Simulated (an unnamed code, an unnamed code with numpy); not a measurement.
# AlGaN2 ([0001] superlattice of 4 + 4 bilayers, cell built by hand): band edges, effective masses and transport, part 4 of 5

Wanted: the gap, valleys, effective masses and constant-relaxation-time transport of AlGaN2 ([0001] superlattice of 4 + 4 bilayers, cell built by hand).

unnamed code; DFT r2SCAN, scalar-relativistic, plane waves, PAW; PAW set soft_1.

So far, gap on the ground-state mesh (eV): step 2 (a first look on a coarse mesh) 3.06; step 3 (rough relaxation) 2.92; step 4 (relaxing the structure) 2.92; step 5 (tighter thresholds) 2.92. The relaxed cell has a = 3.145, c = 20.342 Å (conventional setting).

The structure was built from a prototype and need not be the compound's stable phase.

## 7. Curvature at the band edges

The curvature is taken from levels at small steps around each extremum, in 13 directions and at two step lengths.

The input, input.yaml:

```yaml
crystal:
  lattice:
    - [3.1446285587, 0.0, 0.0]
    - [-1.5723142793, 2.7233282173, 0.0]
    - [0.0, 0.0, 20.3419230139]
  atoms:
    - { symbol: Ga, position: [0.3333333333, 0.6666666667, -0.0049609465] }
    - { symbol: Ga, position: [0.6666666667, 0.3333333333, 0.1230406039] }
    - { symbol: Ga, position: [0.3333333333, 0.6666666667, 0.2510937023] }
    - { symbol: Ga, position: [0.6666666667, 0.3333333333, 0.3792961569] }
    - { symbol: Al, position: [0.3333333333, 0.6666666667, 0.5041218766] }
    - { symbol: Al, position: [0.6666666667, 0.3333333333, 0.626028776] }
    - { symbol: Al, position: [0.3333333333, 0.6666666667, 0.7478658018] }
    - { symbol: Al, position: [0.6666666667, 0.3333333333, 0.8696074036] }
    - { symbol: "N", position: [0.3333333333, 0.6666666667, 0.0912683108] }
    - { symbol: "N", position: [0.6666666667, 0.3333333333, 0.2193188933] }
    - { symbol: "N", position: [0.3333333333, 0.6666666667, 0.3473643688] }
    - { symbol: "N", position: [0.6666666667, 0.3333333333, 0.475876035] }
    - { symbol: "N", position: [0.3333333333, 0.6666666667, 0.5972727672] }
    - { symbol: "N", position: [0.6666666667, 0.3333333333, 0.7191170536] }
    - { symbol: "N", position: [0.3333333333, 0.6666666667, 0.8409615696] }
    - { symbol: "N", position: [0.6666666667, 0.3333333333, 0.9627276271] }
kpoints:
  mp_grid: { grid: [9, 9, 1] }
hamiltonian:
  xc: r2scan
  pseudopotentials: { kind: paw, paw: { folder: soft_1 } }
scf:
  occupations: { method: gaussian, width: 0.01 }
  n_extra_bands: 22
output:
  eigenvalues: true
  eigenstates:
    kpoints:
      - [0.0, 0.0, 0.0]
      - [0.004003865, -0.002001933, 0.0]
      - [0.0, 0.003467449, 0.0]
      - [0.0, 0.0, 0.025900141]
      - [0.00283116, 0.001036277, 0.0]
      - [0.00283116, -0.003867437, 0.0]
      - [0.00283116, -0.00141558, 0.018314165]
      - [0.00283116, -0.00141558, -0.018314165]
      [... 98 more points cut here ...]
basis:
  ecutwfc: 600.0
checkpoint:
  read: start.run
  write: ck
  compress: false
  write_wavefunctions: false
  write_every: 100000
```

Launch:

```console
$ dft run input.yaml --threads 4 --pin off --max-ram 10240MiB --backend cpu --events-out ev --progress --plain --runs-dir out
```

Numbers of over 12 decimals in the logs are rounded to 6 here.

Output:

```text
[...]
Crystal: 16 atoms, lattice volume = 174.205 Å³
Basis set: ecut = 600 eV, 5829 PW (Γ), exchange–correlation on 108×108×720 points (64 copies of the dense FFT grid, shifted against one another)
Bands: 74, of which v1, the nominal top of the filled ones, is band 52 counted from 1 (51 counted from 0)
Symmetry: 6 space group operations
[...]
k-points: 12 of 81 (time reversal used)
[...]
SCF iter   2: F=-20419.423072 eV  HF=-20419.423072 eV  |F-HF|=2.91e-11  |Δ(HF+E_count)|=   2.10e-7  Δρ=1.04e-7  dr2=1.30e-11  dr2_τ=4.20e-12  ethr=1.00e-12  ⟨swp⟩=5.7  Hψ=2975  notcnv=0
SCF 1 converged in 2 iterations: F = -20419.423072 eV  dr2 = 1.30e-11
[...]
SCF converged after 2 iterations
Free energy (F): -20419.423072 eV
[...]
Internal energy: -20419.423072 eV  (E = F + TS)
E sigma→0 (E₀):  -20419.423072 eV
Fermi energy:    10.063733 eV
[...]
--- Band table (eV; the first three rows and the last of 12) ---
  k-point 0: bands = [... 48 lower, 8.3128, 8.3128, 8.6014, 8.6014, 11.5261, 12.7064, 13.1163, 13.7402, ... 18 higher]
  k-point 1: bands = [... 48 lower, 7.9848, 8.1506, 8.2028, 8.4642, 12.2563, 13.2155, 13.6706, 14.3930, ... 18 higher]
  k-point 2: bands = [... 48 lower, 7.5435, 7.7673, 7.8688, 8.1155, 13.3040, 13.8551, 14.4389, 14.8971, ... 18 higher]
  k-point 11: bands = [... 48 lower, 6.3839, 6.3872, 7.1024, 7.1254, 13.8567, 14.6939, 14.7420, 15.7268, ... 18 higher]
```

It took 2.4 min on 4 threads of Intel Xeon at 2.50GHz (Skylake/Cascade Lake), shared host; peak memory 1.9 GiB; 8.9 min of CPU time.

This step gave:

```yaml
gap: 2.925 eV
least_direct_gap_at_the_extrema: 2.925 eV
```

Principal masses from central differences at 0.008 and 0.03 1/Å; none where several bands meet, where no mass tensor could be fitted or where the gap at the point is too small for a parabola. Band extrema:

```
      band  point  k1  k2  k3  valleys in the zone  degeneracy  E - E_VBM (eV)  direct gap there (eV)  m1 (m_e)  m2 (m_e)  m3 (m_e)  DOS mass of one valley (m_e)  conductivity mass (m_e)  non-parabolicity (1/eV)
conduction      Γ   0   0   0                    1           1           2.925                  2.925     0.254     0.254     0.419                           0.3                    0.293                        -
   valence      Γ   0   0   0                    1           2               0                  2.925         -         -         -                             -                        -                        -
```

Cartesian directions of the cell. Directional masses, by row:

```
      band  point  branch from the edge  offset from the edge (eV)  m along 100 (m_e)  m along 010 (m_e)  m along 001 (m_e)  m along 110 (m_e)  m along 101 (m_e)  m along 011 (m_e)  m along 111 (m_e)
conduction      Γ                     1                          0              0.254              0.254               0.42              0.254              0.317              0.317              0.293
   valence      Γ                     1                          0               1.77               1.78                  -               1.77               3.53               3.54               2.65
   valence      Γ                     2                          0               0.27               0.27                  -               0.27               0.54              0.541              0.405
```

The band alignment (eV, zero at the valence-band maximum):

```
              energy (eV)
conduction Γ         2.92
   valence Γ         0.00
   valence Γ         0.00
```

The refined gap is 2.925 eV, within a few meV of the value on the ground-state mesh.

## 8. Boltzmann transport at constant relaxation time

Boltzmann transport with one relaxation time: doping only moves the chemical potential, and τ drops out of the Seebeck and Hall coefficients.

This step: DFT r2SCAN, scalar-relativistic, plane waves, PAW; PAW set soft_1 (unnamed code with numpy post-processing).

Numbers from this step:

```
hole density-of-states mass at 300 K     : 2.64 m_e, all valleys
electron density-of-states mass at 300 K : 0.312 m_e, all valleys; rough where light
gap used                                 : 2.925 eV
```

Rigid bands, constant relaxation time; rows that the mesh does not resolve are left out; y agrees with x. Transport, by row, the first 40 of 44 rows:

```
T (K)  doping (cm^-3, + holes)  mu - E_VBM (eV)  S x (uV/K)  S z (uV/K)  sigma/tau x (1/(Ω m s))  sigma/tau z (1/(Ω m s))  kappa_e/tau x (W/(m K s))  kappa_e/tau z (W/(m K s))  S² sigma/tau x (W/(m K² s))  S² sigma/tau z (W/(m K² s))  R_H, B along z (cm³/C)  Lorenz number (1e-8 V²/K²)  conductivity mass (m_e)  minority/majority carriers  mean S with tau ~ 1/DOS (uV/K)
  300                 -1.00e21             4.06        -5.9       -23.3                  4.90e19                  7.82e18                    3.70e14                    4.84e13                       1.69e9                       4.23e9                 -0.0064                        2.48                      0.8                    6.70e-70                             6.5
  300                 -3.00e20            3.426         -14        15.4                  2.21e19                  4.98e17                    1.61e14                    3.66e12                       4.36e9                       1.18e8                 -0.0209                        2.44                    0.568                    9.90e-59                            -9.6
  300                 -1.00e20            3.143       -40.9         9.7                  9.06e18                  8.13e17                    6.11e13                    5.70e12                      1.52e10                     76200000                 -0.0623                        2.25                    0.446                    1.70e-53                           -33.4
  300                 -3.00e18            2.921      -261.8        -217                  3.14e17                  1.41e17                    1.85e12                    5.06e11                      2.15e10                       6.65e9                   -2.08                        1.82                     0.33                    3.10e-48                          -201.1
  300                 -1.00e18            2.889        -352      -309.5                  1.05e17                  4.91e16                    6.13e11                    1.73e11                      1.30e10                       4.70e9                   -6.24                         1.8                    0.326                    3.20e-47                          -289.6
  300                 -1.00e17            2.827      -548.4      -506.9                  1.05e16                  5.00e15                    6.11e10                    1.74e10                       3.16e9                       1.29e9                   -62.4                        1.79                    0.324                    3.40e-45                          -485.2
  300                  1.00e17           0.1804       772.7       806.8                  2.75e15                  1.64e13                    1.18e10                   71900000                       1.64e9                     10700000                     124                        1.43                     1.53                    3.50e-45                           768.3
  300                  1.00e18           0.1208       574.2       608.3                  2.75e16                  1.64e14                    1.18e11                     7.20e8                       9.06e9                     60600000                    12.4                        1.43                     1.53                    3.40e-47                           569.9
  300                  3.00e18           0.0922       479.5       513.4                  8.24e16                  4.93e14                    3.55e11                     2.17e9                      1.90e10                       1.30e8                    4.12                        1.43                     1.53                    3.80e-48                           475.1
  300                  1.00e19           0.0602       375.6         409                  2.75e17                  1.66e15                    1.19e12                     7.31e9                      3.88e10                       2.78e8                    1.23                        1.45                     1.53                    3.30e-49                           371.1
  300                  3.00e19           0.0292       280.6       312.6                  8.27e17                  5.12e15                    3.67e12                    2.26e10                      6.51e10                       5.00e8                   0.408                        1.48                     1.53                    3.30e-50                           275.6
  300                  1.00e20          -0.0115       176.4       202.7                  2.77e18                  1.87e16                    1.33e13                    8.39e10                      8.62e10                       7.69e8                   0.119                         1.6                     1.52                    2.10e-51                             170
  300                  3.00e20          -0.0723        86.9        92.9                  8.27e18                  6.62e16                    4.76e13                    3.27e11                      6.24e10                       5.72e8                  0.0369                        1.92                     1.53                    6.60e-53                            78.9
  300                  1.00e21          -0.2356        30.3       191.8                  2.41e19                  1.79e17                    1.79e14                    3.40e12                      2.21e10                       6.58e9                 0.00785                        2.48                     1.75                    3.60e-56                             2.2
  600                 -3.00e20            3.424       -28.1        26.7                  2.20e19                  5.05e17                    3.05e14                    7.54e12                      1.74e10                       3.60e8                 -0.0209                        2.32                    0.571                    1.20e-29                           -19.4
  600                 -1.00e20            3.139       -77.6         1.3                  8.83e18                  7.73e17                    1.06e14                    8.31e12                      5.32e10                      1320000                 -0.0627                        1.99                    0.459                    9.20e-27                             -65
  600                 -3.00e19            2.999      -162.2       -81.8                  2.85e18                  5.62e17                    3.02e13                    3.63e12                      7.50e10                       3.76e9                  -0.209                        1.71                    0.405                    4.60e-25                          -128.5
  600                 -1.00e19             2.92      -248.6      -173.5                  9.74e17                  2.54e17                    1.00e13                    1.34e12                      6.02e10                       7.65e9                  -0.627                        1.62                    0.384                    6.30e-24                          -202.3
  600                 -3.00e18             2.85      -348.8      -276.4                  2.95e17                  8.50e16                    3.00e12                    4.17e11                      3.59e10                       6.50e9                   -2.09                        1.58                    0.375                    8.30e-23                          -297.5
  600                 -1.00e18            2.791      -442.3      -370.8                  9.87e16                  2.93e16                    1.00e12                    1.41e11                      1.93e10                       4.02e9                   -6.27                        1.57                    0.373                    7.80e-22                          -389.6
  600                 -1.00e17             2.67      -640.2      -569.1                  9.88e15                  2.97e15                    1.00e11                    1.41e10                       4.05e9                       9.62e8                   -62.7                        1.57                    0.372                    7.90e-20                          -586.8
  600                  1.00e17           0.3964       829.5       900.8                  2.70e15                  2.16e13                    2.39e10                     5.41e8                       1.86e9                     17600000                     112                        1.48                     1.56                    8.00e-20                           816.6
  600                  1.00e18           0.2772       631.1       702.4                  2.70e16                  2.16e14                    2.39e11                     5.42e9                      1.08e10                       1.07e8                    11.2                        1.48                     1.56                    7.90e-22                           618.2
  600                  3.00e18           0.2202       536.4       607.8                  8.12e16                  6.50e14                    7.19e11                    1.63e10                      2.33e10                       2.40e8                    3.72                        1.49                     1.56                    8.80e-23                           523.5
  600                  1.00e19           0.1571       432.6       504.4                  2.70e17                  2.18e15                    2.41e12                    5.48e10                      5.06e10                       5.53e8                    1.12                        1.49                     1.56                    7.80e-24                           419.6
  600                  3.00e19           0.0978       337.9       410.7                  8.11e17                  6.60e15                    7.31e12                    1.69e11                      9.26e10                       1.11e9                    0.37                        1.51                     1.56                    8.20e-25                           324.6
  600                  1.00e20           0.0266       234.3       311.5                  2.69e18                  2.28e16                    2.55e13                    6.21e11                      1.48e11                       2.22e9                   0.109                        1.59                     1.56                    6.20e-26                           219.9
  600                  3.00e20          -0.0578       142.2       241.8                  7.93e18                  7.57e16                    8.51e13                    2.41e12                      1.60e11                       4.43e9                  0.0341                        1.81                     1.59                    4.10e-27                           124.5
  600                  1.00e21          -0.2202        70.4       256.2                  2.35e19                  5.37e17                    3.38e14                    9.30e12                      1.16e11                      3.52e10                 0.00784                         2.4                     1.78                    5.30e-29                            24.2
  900                 -3.00e20             3.42       -42.8          24                  2.16e19                  5.21e17                    4.28e14                    1.44e13                      3.96e10                       3.00e8                  -0.021                        2.21                    0.579                    7.90e-20                           -29.1
  900                 -1.00e20            3.127      -106.6       -16.4                  8.57e18                  6.95e17                    1.40e14                    8.61e12                      9.74e10                       1.86e8                  -0.063                         1.8                    0.474                    1.00e-17                           -90.5
  900                 -3.00e19            2.965      -199.7      -112.7                  2.74e18                  4.19e17                    4.00e13                    3.23e12                      1.09e11                       5.32e9                   -0.21                        1.57                     0.43                    2.80e-16                          -170.3
  900                 -1.00e19             2.86      -290.7      -206.9                  9.30e17                  1.75e17                    1.32e13                    1.14e12                      7.86e10                       7.50e9                   -0.63                         1.5                    0.415                    3.20e-15                          -254.1
  900                 -3.00e18             2.76        -393      -310.6                  2.81e17                  5.70e16                    3.93e12                    3.50e11                      4.34e10                       5.50e9                    -2.1                        1.47                     0.41                    3.90e-14                          -353.5
  900                 -1.00e18            2.673      -487.3      -405.3                  9.39e16                  1.95e16                    1.31e12                    1.17e11                      2.23e10                       3.20e9                   -6.29                        1.47                    0.408                    3.60e-13                          -446.8
  900                 -1.00e17            2.494      -685.5      -603.7                  9.40e15                  1.97e15                    1.31e11                    1.18e10                       4.42e9                       7.17e8                   -62.9                        1.46                    0.407                    3.60e-11                          -644.6
  900                  1.00e17           0.6289       871.9        1042                  2.58e15                  3.71e13                    3.89e10                     1.42e9                       1.96e9                     40300000                     103                        1.69                     1.62                    3.60e-11                           844.2
  900                  1.00e18           0.4502       673.5       843.3                  2.58e16                  3.72e14                    3.89e11                    1.42e10                      1.17e10                       2.64e8                    10.3                        1.69                     1.62                    3.60e-13                           645.7
  900                  3.00e18           0.3648       578.8       748.7                  7.75e16                  1.12e15                    1.17e12                    4.27e10                      2.60e10                       6.26e8                    3.42                        1.69                     1.62                    4.00e-14                             551
  900                  1.00e19           0.2706       475.2       645.4                  2.58e17                  3.74e15                    3.91e12                    1.43e11                      5.83e10                       1.56e9                    1.02                         1.7                     1.63                    3.60e-15                           447.2
```

[end of part 4 of 5]

[Launcher and loader lines and one remark on files are left out of these logs.]

[Logs are printed without paths, hosts, clocks, repeated set-up lines and the standing remarks that a program may print on its own settings, such as how far it seeks lower states.]

[Hosts, paths, dates, database ids (printed as entryN), source tags and the programs' standing remarks are cut or masked in the printed files.]
